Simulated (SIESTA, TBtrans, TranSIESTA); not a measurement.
# Transport through 7 atomic layers of CdS(001), S-terminated, between Ag(100) leads (relaxed at zero bias, lead layers held), part 3 of 4

Aim: how much does the transmission of 7 atomic layers of CdS(001), S-terminated, between Ag(100) leads (relaxed at zero bias, lead layers held) hang on the level of theory, and what does each level cost? The current runs along the third cell vector; the first and last atoms are layers of the leads.

SIESTA 5.4.2, TranSIESTA 5.4.2 and TBtrans 5.4.2; PBE, numerical atomic orbitals (DZP), PseudoDojo norm-conserving files converted to PSML; other levels are named step by step (the session's first sound run).

So far. Step 3 (One principal layer of the lead): SIESTA lists orbital radii in bohr. The longest on the lead's atoms, 6.90 bohr, is 3.65 Å, so two such orbitals overlap up to 7.30 Å; the nearest atoms of layers two apart are 10.58 Å apart. The projectors of the pseudopotentials let the Hamiltonian reach a little farther than the overlap. Step 4 (Self-consistent junction, 0 V): The open region is not held to a fixed charge; it ends 0.016 electron over neutrality, which is small.

### 5. T(E) at 0 V

This step: PBE, numerical atomic orbitals (DZP), PseudoDojo norm-conserving files converted to PSML; open system by non-equilibrium Green functions (TBtrans 5.4.2).

T(E) comes from the Green function of the saved Hamiltonian with both leads attached, energy by energy.

Contents of TBT.fdf:

```
TS.Voltage 0 eV
%block TBT.k
  12 0 0 0.0
  0 12 0 0.0
  0 0 1 0.0
%endblock TBT.k
%block TBT.Contour.line
  from -0.62 eV to 0.62 eV
  delta 0.04 eV
  method mid-rule
%endblock TBT.Contour.line
TBT.T.Bulk true
TBT.DOS.Gf true
TBT.T.Eig 0
TBT.Elecs.Eta 0.0001 eV
%include DEV.fdf
```

Launch:

```
> OMP_NUM_THREADS=1 mpirun -n 4 tbtrans TBT.fdf > dzp.tbt0.out
```

Log:

```text
[set-up: chosen lines alone; mixer, timer, moment and ruler lines and repeats of a warning are left out throughout]
                           *  WELCOME TO TBtrans  *
reinit: Reading from file TBT.fdf
reinit: System Label: DEV
tbt: Number of transport k-points = 74
tbt: Electronic temperature (reference)             =  300.0000 K
tbt: No applied bias
tbt:           >> Electrodes <<
tbt: >> Left
tbt:   Chemical shift                               =    0.000000 eV
tbt:   Electronic temperature                       =  300.000000 K
tbt:   Electrode self-energy imaginary Eta          =  0.1000E-03 eV
tbt: >> Right
tbt:   Chemical shift                               =    0.000000 eV
tbt:   Electronic temperature                       =  300.000000 K
tbt:   Electrode self-energy imaginary Eta          =  0.1000E-03 eV
ts:              >> TBtrans contour <<
 Left principal cell is perfect!
 Right principal cell is perfect!
Region (17): [A]-device
  [ 9 -- 25 ]
  [ 1 -- 8 ]
  [ 9 -- 14 ]
  [ 26 -- 33 ]
  [ 19 -- 25 ]
Region (4): [TRI] device region
tbt: [memory] sum of electrode and sparse: 11.210 MB
tbt: Estimated file size of DEV.TBT.nc: 5.312 MB
[...]
Currents (ensure entire Fermi function window):
Left -> Right, V [V] / I [A]:  0.00000     V /  0.00000     A
Left -> Right, V [V] / P [W]:  0.00000     V /  0.00000     W
```

Elapsed: 4.1 min, on 4 MPI ranks of Arm Neoverse V2, shared host; peak memory 0.22 GiB.

Numbers from this step:

```
transmission at the Fermi level : 0.009036
open channels of the lead       : 1.840
conductance                     : 0.009069 G₀
conductance per area            : 4.08e12 S/m²
thermopower                     : -5.040 μV/K
```

One spin. Transmission against energy, zero at the Fermi level:

energy (eV), transmission and a bar from the least value:
```
   -0.600     0.0096 ##
   -0.560     0.0092 ##
   -0.480     0.0087 #
   -0.440     0.0086 #
   -0.360     0.0083 
   -0.320     0.0083 
   -0.240     0.0083 
   -0.200     0.0083 
   -0.160     0.0084 
   -0.080     0.0086 #
   -0.040     0.0088 #
    0.000     0.0090 #
    0.040     0.0093 ##
    0.080     0.0096 ###
    0.160     0.0104 ####
    0.200     0.0111 #####
    0.240     0.0117 #######
    0.320     0.0133 ##########
    0.360     0.0143 ############
    0.440     0.0168 ################
    0.480     0.0182 ###################
    0.560     0.0218 ##########################
    0.600     0.0240 ##############################
```

At the mean Fermi level; k in fractions of b1, b2. Transmission by k, the first 40 of 74 rows:

```
      k1       k2    weight         t
 -0.4167        0   0.01389   0.01823
 -0.3333        0   0.01389   0.01533
   -0.25        0   0.01389   0.01322
 -0.1667        0   0.01389  0.003243
-0.08333        0   0.01389    0.1044
       0        0  0.006944    0.2743
     0.5        0  0.006944   0.01852
 -0.4167  0.08333   0.01389  0.008786
 -0.3333  0.08333   0.01389  0.007629
   -0.25  0.08333   0.01389  0.005466
 -0.1667  0.08333   0.01389   2.93e-4
-0.08333  0.08333   0.01389   0.03337
       0  0.08333   0.01389    0.1041
 0.08333  0.08333   0.01389   0.03337
  0.1667  0.08333   0.01389   2.93e-4
    0.25  0.08333   0.01389  0.005466
  0.3333  0.08333   0.01389  0.007629
  0.4167  0.08333   0.01389  0.008786
     0.5  0.08333   0.01389  0.008615
 -0.4167   0.1667   0.01389   8.76e-4
 -0.3333   0.1667   0.01389   8.26e-4
   -0.25   0.1667   0.01389   4.73e-4
 -0.1667   0.1667   0.01389   2.40e-4
-0.08333   0.1667   0.01389   2.95e-4
       0   0.1667   0.01389  0.003284
 0.08333   0.1667   0.01389   2.95e-4
  0.1667   0.1667   0.01389   2.40e-4
    0.25   0.1667   0.01389   4.73e-4
  0.3333   0.1667   0.01389   8.26e-4
  0.4167   0.1667   0.01389   8.76e-4
     0.5   0.1667   0.01389   7.34e-4
 -0.4167     0.25   0.01389   1.23e-4
 -0.3333     0.25   0.01389   1.67e-4
   -0.25     0.25   0.01389   5.92e-5
 -0.1667     0.25   0.01389   4.94e-4
-0.08333     0.25   0.01389  0.005436
       0     0.25   0.01389   0.01309
 0.08333     0.25   0.01389  0.005436
  0.1667     0.25   0.01389   4.94e-4
    0.25     0.25   0.01389   5.92e-5
```

Mulliken DOS an atom, one spin over height of the atomic layer and energy from the Fermi level.

Ten even steps from '0' (0.006 states/eV) to '9' (0.152 states/eV), each cell a mean:
```
763200013678
763100013678
763100013577
863100013689
863100013689
763100013678
763100013677
763100013577
754100014577
764100014688
864100014688
864100014688
864100014588
864100014587
864100014687
864100014688
864100014699
864100015699
755100015688
755100015577
755100015576
755100015576
```
Columns: height of the atomic layer (Å) from 9.31 to 27.7 (not evenly spaced); rows upwards: energy from the Fermi level (eV) from -0.6 to 0.6.

One spin. Table of open channels of the lead by energy, zero at the Fermi level:

```
energy (eV)  open channels of the lead
     -0.600                       1.67
     -0.560                       1.70
     -0.520                       1.70
     -0.480                       1.76
     -0.440                       1.76
     -0.400                       1.76
     -0.360                       1.81
     -0.320                       1.81
     -0.280                       1.78
     -0.240                       1.78
     -0.200                       1.84
     -0.160                       1.84
     -0.120                       1.84
     -0.080                       1.84
     -0.040                       1.84
      0.000                       1.84
      0.040                       1.84
      0.080                       1.84
      0.120                       1.78
      0.160                       1.78
      0.200                       1.81
      0.240                       1.87
      0.280                       1.92
      0.320                       1.92
      0.360                       1.98
      0.400                       1.98
      0.440                       1.87
      0.480                       1.87
      0.520                       1.92
      0.560                       1.92
      0.600                       1.92
```

One spin; device region. Density of states, device against energy, zero at the Fermi level; read off at these points:

```
energy (eV)  density of states, device (states/eV)
     -0.600                                   1.26
     -0.560                                   1.33
     -0.480                                   1.32
     -0.440                                   1.37
     -0.360                                   1.49
     -0.320                                   1.55
     -0.240                                   1.39
     -0.200                                   1.35
     -0.160                                   1.36
     -0.080                                   1.37
     -0.040                                   1.39
      0.000                                   1.39
      0.040                                   1.39
      0.080                                   1.39
      0.160                                   1.28
      0.200                                   1.28
      0.240                                   1.30
      0.320                                   1.36
      0.360                                   1.42
      0.400                                   1.56
      0.440                                   1.27
      0.480                                   1.29
      0.560                                   1.34
      0.600                                   1.37
```

The conductance is 0.00907 G0. The thermopower is negative, since T(E) rises through the Fermi level. By hand: With G0 = 2e²/h = 77.48 µS, G = 0.00907 × 77.48 µS = 0.703 µS, a resistance of 1.42 MΩ a cell. Mott's formula S = −(π²k²T/3e) d ln T/dE has the factor 7.33 µV/K × eV at 300 K; T(−0.05 eV) = 0.008766 and T(+0.05 eV) = 0.009382 give a slope of 0.679 per eV and S ≈ -4.98 µV/K, against -5.04 from the full integral. Per area that is a resistance of 0.245 Ω µm². The largest transmission lies at normal incidence, 0.27.

### 6. The junction at zero bias, case periodic cell

This step: PBE, numerical atomic orbitals (DZP), PseudoDojo norm-conserving files converted to PSML; periodic run of the junction (SIESTA 5.4.2).

Changed here: periodic cell. A periodic run needs no contour and no self-energies in its cycle; at zero bias it agrees with the open one where the leads screen well.

Contents of DEV.fdf:

```
SystemLabel DEV
NumberOfAtoms 33
NumberOfSpecies 3
%block ChemicalSpeciesLabel
  1 47 Ag
  2 16 S
  3 48 Cd
%endblock ChemicalSpeciesLabel
LatticeConstant 1.0 Ang
%block LatticeVectors
  4.150000 0.000000 0.000000
  0.000000 4.150000 0.000000
  0.000000 0.000000 36.972316
%endblock LatticeVectors
AtomicCoordinatesFormat Ang
%block AtomicCoordinatesAndAtomicSpecies
  0.000000 0.000000 1.037500 1
  2.075000 2.075000 1.037500 1
  2.075000 0.000000 3.112500 1
  0.000000 2.075000 3.112500 1
  0.000000 0.000000 5.187500 1
  2.075000 2.075000 5.187500 1
  2.075000 0.000000 7.262500 1
  0.000000 2.075000 7.262500 1
  -0.000000 0.000000 9.308932 1
  2.075000 2.075000 9.309625 1
  2.075000 -0.000000 11.270826 1
  -0.000000 2.075000 11.455476 1
  -0.000000 -0.000000 13.049469 2
  2.075000 0.000000 14.558235 3
  2.075000 2.075000 16.003051 2
  -0.000000 2.075000 17.448059 3
  0.000000 0.000000 18.895066 2
  2.075000 -0.000000 20.338883 3
  2.075000 2.075000 21.847776 2
  2.075000 -0.000000 23.628191 1
  -0.000000 2.075000 23.445050 1
  0.000000 -0.000000 25.595413 1
  2.075000 2.075000 25.596238 1
  2.075000 0.000000 27.661625 1
  0.000000 2.075000 27.662085 1
  0.000000 0.000000 29.709816 1
  2.075000 2.075000 29.709816 1
  2.075000 0.000000 31.784816 1
  0.000000 2.075000 31.784816 1
  0.000000 0.000000 33.859816 1
  2.075000 2.075000 33.859816 1
  2.075000 0.000000 35.934816 1
  0.000000 2.075000 35.934816 1
%endblock AtomicCoordinatesAndAtomicSpecies
XC.Functional GGA
XC.Authors PBE
PAO.BasisSize DZP
PAO.EnergyShift 0.01 Ry
PAO.SplitNorm 0.15
Mesh.Cutoff 300 Ry
ElectronicTemperature 300 K
Spin non-polarized
MaxSCFIterations 200
SCF.MustConverge true
SCF.DM.Tolerance 0.0001
SCF.H.Tolerance 0.001 eV
SCF.Mixer.Method Pulay
SCF.Mixer.Weight 0.05
SCF.Mixer.History 10
WriteMullikenPop 1
%block kgrid.MonkhorstPack
  6 0 0 0.0
  0 6 0 0.0
  0 0 2 0.0
%endblock kgrid.MonkhorstPack
%block TS.Elecs
  Left
  Right
%endblock TS.Elecs
%block TS.Elec.Left
  HS ELEC.TSHS
  DM-init bulk
  chemical-potential Left
  semi-inf-direction -A3
  electrode-position 1
  bulk true
  Eta 0.0001 eV
  Out-of-core true
  tbt.Out-of-core false
%endblock TS.Elec.Left
%block TS.Elec.Right
  HS ELEC.TSHS
  DM-init bulk
  chemical-potential Right
  semi-inf-direction +A3
  electrode-position end -1
  bulk true
  Eta 0.0001 eV
  Out-of-core true
  tbt.Out-of-core false
%endblock TS.Elec.Right
%block TS.ChemPots
  Left
  Right
%endblock TS.ChemPots
%block TS.ChemPot.Left
  mu V/2
  contour.eq
    begin
      C-Left
      T-Left
    end
%endblock TS.ChemPot.Left
%block TS.Contour.C-Left
  part circle
  from -130.0 eV + V/2 to -10 kT + V/2
  points 40
  method g-legendre
%endblock TS.Contour.C-Left
%block TS.Contour.T-Left
  part tail
  from prev to inf
  points 10
  method g-fermi
%endblock TS.Contour.T-Left
%block TS.ChemPot.Right
  mu -V/2
  contour.eq
    begin
      C-Right
      T-Right
    end
%endblock TS.ChemPot.Right
%block TS.Contour.C-Right
  part circle
  from -130.0 eV - V/2 to -10 kT - V/2
  points 40
  method g-legendre
%endblock TS.Contour.C-Right
%block TS.Contour.T-Right
  part tail
  from prev to inf
  points 10
  method g-fermi
%endblock TS.Contour.T-Right
TS.Elecs.Neglect.Principal true
TS.Contours.Eq.Pole 2.5 eV
%block TS.Contours.nEq
  neq
%endblock TS.Contours.nEq
%block TS.Contour.nEq.neq
  part line
  from -|V|/2 - 5 kT to |V|/2 + 5 kT
  delta 0.02 eV
  method mid-rule
%endblock TS.Contour.nEq.neq
Diag.ParallelOverK true
SaveElectrostaticPotential true
DM.UseSaveDM true
SolutionMethod diagon
TS.HS.Save true
```

Launch:

```
> OMP_NUM_THREADS=1 mpirun -n 4 siesta DEV.fdf > periodic.scf0.out
```

Log:

```text
[...]
initatomlists: Number of atoms, orbitals, and projectors:     33   603   594
siesta: k-grid: Number of k-points = 46
Attempting to read DM from file... Failed...
InitMesh: MESH = 48 x 48 x 400 = 921600
[...]
iscf     Eharris(eV)        E_KS(eV)     FreeEng(eV)     dDmax    Ef(eV) dHmax(eV)
[...]
scf:   22  -125157.235818  -125157.235830  -125157.258573  0.000599 -2.409114  0.002626
   scf:   23  -125157.235831  -125157.235830  -125157.258573  0.000047 -2.409216  0.002106
   scf:   24  -125157.235836  -125157.235833  -125157.258574  0.000058 -2.409180  0.001328
   scf:   25  -125157.235835  -125157.235834  -125157.258574  0.000027 -2.409148  0.000959
[...]
SCF Convergence by DM+H criterion
max |DM_out - DM_in|         :     0.0000268498
max |H_out - H_in|      (eV) :     0.0009591584
SCF cycle converged after 25 iterations
siesta:         Total = -125157.235834
siesta:         Fermi =      -2.409148
Job completed
```

It took 5.6 min on 4 MPI ranks; peak memory 1.3 GiB.

Counted from each run's Fermi level, the end layer's on-site energies lie 0.021 eV from those of the bulk electrode, a small step on average.

### 7. Transmission at zero bias, case periodic cell

This step: PBE, numerical atomic orbitals (DZP), PseudoDojo norm-conserving files converted to PSML; Hamiltonian of the periodic cell between leads' self-energies (TBtrans 5.4.2).

Edit TBT.fdf of step 5 so:

```diff
@@ -1,2 +1,3 @@
 TS.Voltage 0 eV
+TBT.HS DEV.TSHS
 %block TBT.k
```

Launch:

```
> OMP_NUM_THREADS=1 mpirun -n 4 tbtrans TBT.fdf > periodic.tbt0.out
```

Log:

```text
[set-up: chosen lines alone; mixer, timer, moment and ruler lines and repeats of a warning are left out throughout]
                           *  WELCOME TO TBtrans  *
reinit: Reading from file TBT.fdf
reinit: System Label: DEV
tbt: Number of transport k-points = 74
tbt: Electronic temperature (reference)             =  300.0000 K
tbt: No applied bias
tbt:           >> Electrodes <<
tbt: >> Left
tbt:   Chemical shift                               =    0.000000 eV
tbt:   Electronic temperature                       =  300.000000 K
[...]
tbt:   Electronic temperature                       =  300.000000 K
tbt:   Electrode self-energy imaginary Eta          =  0.1000E-03 eV
ts:              >> TBtrans contour <<
 Left principal cell is perfect!
 Right principal cell is perfect!
Region (17): [A]-device
  [ 9 -- 25 ]
  [ 1 -- 8 ]
  [ 9 -- 14 ]
  [ 26 -- 33 ]
  [ 19 -- 25 ]
Region (4): [TRI] device region
tbt: [memory] sum of electrode and sparse: 11.210 MB
tbt: Estimated file size of DEV.TBT.nc: 5.312 MB
[...]
Currents (ensure entire Fermi function window):
Left -> Right, V [V] / I [A]:  0.00000     V /  0.00000     A
Left -> Right, V [V] / P [W]:  0.00000     V /  0.00000     W
```

Run time: 3.9 min. Hardware: 4 MPI ranks; peak memory 0.22 GiB.

One spin. Transmission against energy, zero at the Fermi level:

```
energy (eV)  transmission
     -0.600        0.0104
     -0.560       0.00996
     -0.520       0.00959
     -0.480       0.00927
     -0.440       0.00900
     -0.400       0.00878
     -0.360       0.00860
     -0.320       0.00846
     -0.280       0.00835
     -0.240       0.00828
     -0.200       0.00824
     -0.160       0.00824
     -0.120       0.00826
     -0.080       0.00832
     -0.040       0.00841
      0.000       0.00854
      0.040       0.00870
      0.080       0.00890
      0.120       0.00914
      0.160       0.00944
      0.200       0.00997
      0.240        0.0105
      0.280        0.0111
      0.320        0.0117
      0.360        0.0125
      0.400        0.0134
      0.440        0.0145
      0.480        0.0156
      0.520        0.0169
      0.560        0.0184
      0.600        0.0201
```

The conductance is 0.00856 G0, 5.6 % under that of the case PBE, DZP. The thermopower is negative, since T(E) rises through the Fermi level. Per area that is a resistance of 0.260 Ω µm².

### 8. Self-consistent junction, 0 V, case basis SZP, periodic cell

This step: PBE, numerical atomic orbitals (SZP), PseudoDojo norm-conserving files converted to PSML; periodic run of the junction (SIESTA 5.4.2).

Changed here: basis SZP, periodic cell. A smaller basis is cheaper as a rule and a larger one more complete; the conductance shows what that is worth. The electrode was run again at this level first.

Edit DEV.fdf of step 6 so:

```diff
@@ -52,3 +52,3 @@
 XC.Authors PBE
-PAO.BasisSize DZP
+PAO.BasisSize SZP
 PAO.EnergyShift 0.01 Ry
```

Launch:

```
> OMP_NUM_THREADS=1 mpirun -n 4 siesta DEV.fdf > szp.scf0.out
```

Log:

```text
[...]
initatomlists: Number of atoms, orbitals, and projectors:     33   413   594
siesta: k-grid: Number of k-points = 46
Attempting to read DM from file... Failed...
InitMesh: MESH = 48 x 48 x 400 = 921600
[...]
iscf     Eharris(eV)        E_KS(eV)     FreeEng(eV)     dDmax    Ef(eV) dHmax(eV)
[...]
scf:   23  -125149.667957  -125149.667960  -125149.688048  0.000085 -2.410383  0.003446
   scf:   24  -125149.667954  -125149.667957  -125149.688050  0.000095 -2.410625  0.002983
   scf:   25  -125149.667950  -125149.667954  -125149.688051  0.000088 -2.410785  0.001169
   scf:   26  -125149.667950  -125149.667952  -125149.688051  0.000014 -2.410832  0.000998
[...]
SCF Convergence by DM+H criterion
max |DM_out - DM_in|         :     0.0000137796
max |H_out - H_in|      (eV) :     0.0009982348
SCF cycle converged after 26 iterations
siesta:         Total = -125149.667952
siesta:         Fermi =      -2.410832
Job completed
```

Run time: 2.1 min. Hardware: 4 MPI ranks; peak memory 1.1 GiB.

Counted from each run's Fermi level, the end layer's on-site energies lie 0.016 eV from those of the bulk electrode, a small step on average.

### 9. T(E) at 0 V, case basis SZP, periodic cell

This step: PBE, numerical atomic orbitals (SZP), PseudoDojo norm-conserving files converted to PSML; Hamiltonian of the periodic cell between leads' self-energies (TBtrans 5.4.2).

TBT.fdf is that of step 7.

Launch:

```
> OMP_NUM_THREADS=1 mpirun -n 4 tbtrans TBT.fdf > szp.tbt0.out
```

Log:

```text
[set-up: chosen lines alone; mixer, timer, moment and ruler lines and repeats of a warning are left out throughout]
                           *  WELCOME TO TBtrans  *
reinit: Reading from file TBT.fdf
reinit: System Label: DEV
tbt: Number of transport k-points = 74
tbt: Electronic temperature (reference)             =  300.0000 K
tbt: No applied bias
tbt:           >> Electrodes <<
tbt: >> Left
tbt:   Chemical shift                               =    0.000000 eV
tbt:   Electronic temperature                       =  300.000000 K
[...]
tbt:   Electronic temperature                       =  300.000000 K
tbt:   Electrode self-energy imaginary Eta          =  0.1000E-03 eV
ts:              >> TBtrans contour <<
 Left principal cell is perfect!
 Right principal cell is perfect!
Region (17): [A]-device
  [ 9 -- 25 ]
  [ 1 -- 8 ]
  [ 9 -- 14 ]
  [ 26 -- 33 ]
  [ 19 -- 25 ]
Region (4): [TRI] device region
tbt: [memory] sum of electrode and sparse: 6.821 MB
tbt: Estimated file size of DEV.TBT.nc: 3.648 MB
[...]
Currents (ensure entire Fermi function window):
Left -> Right, V [V] / I [A]:  0.00000     V /  0.00000     A
Left -> Right, V [V] / P [W]:  0.00000     V /  0.00000     W
```

Elapsed: 80 s, on 4 MPI ranks; peak memory 0.2 GiB.

One spin. Transmission against energy, zero at the Fermi level:

energy (eV), transmission and a bar from the least value:
```
   -0.600     0.0081 ############
   -0.560     0.0078 ##########
   -0.480     0.0072 #######
   -0.440     0.0070 #####
   -0.360     0.0066 ###
   -0.320     0.0064 ##
   -0.240     0.0062 #
   -0.200     0.0062 #
   -0.160     0.0061 
   -0.080     0.0061 
   -0.040     0.0061 
    0.000     0.0061 
    0.040     0.0062 
    0.080     0.0062 #
    0.160     0.0064 ##
    0.200     0.0066 ###
    0.240     0.0069 #####
    0.320     0.0074 ########
    0.360     0.0078 ##########
    0.440     0.0087 ###############
    0.480     0.0092 ##################
    0.560     0.0105 ##########################
    0.600     0.0112 ##############################
```

The conductance is 0.00612 G0, 33 % under that of the case PBE, DZP. Per area that is a resistance of 0.363 Ω µm².

[end of part 3 of 4]

[Logs are printed without paths, hosts, clocks, repeated set-up lines and the standing remarks that a program may print on its own settings, such as how far it seeks lower states.]

[Hosts, paths, dates, database ids (printed as entryN), source tags and the programs' standing remarks are cut or masked in the printed files.]

[The hand estimate by Mott's formula is printed only where it lies within 25 % of the full integral.]
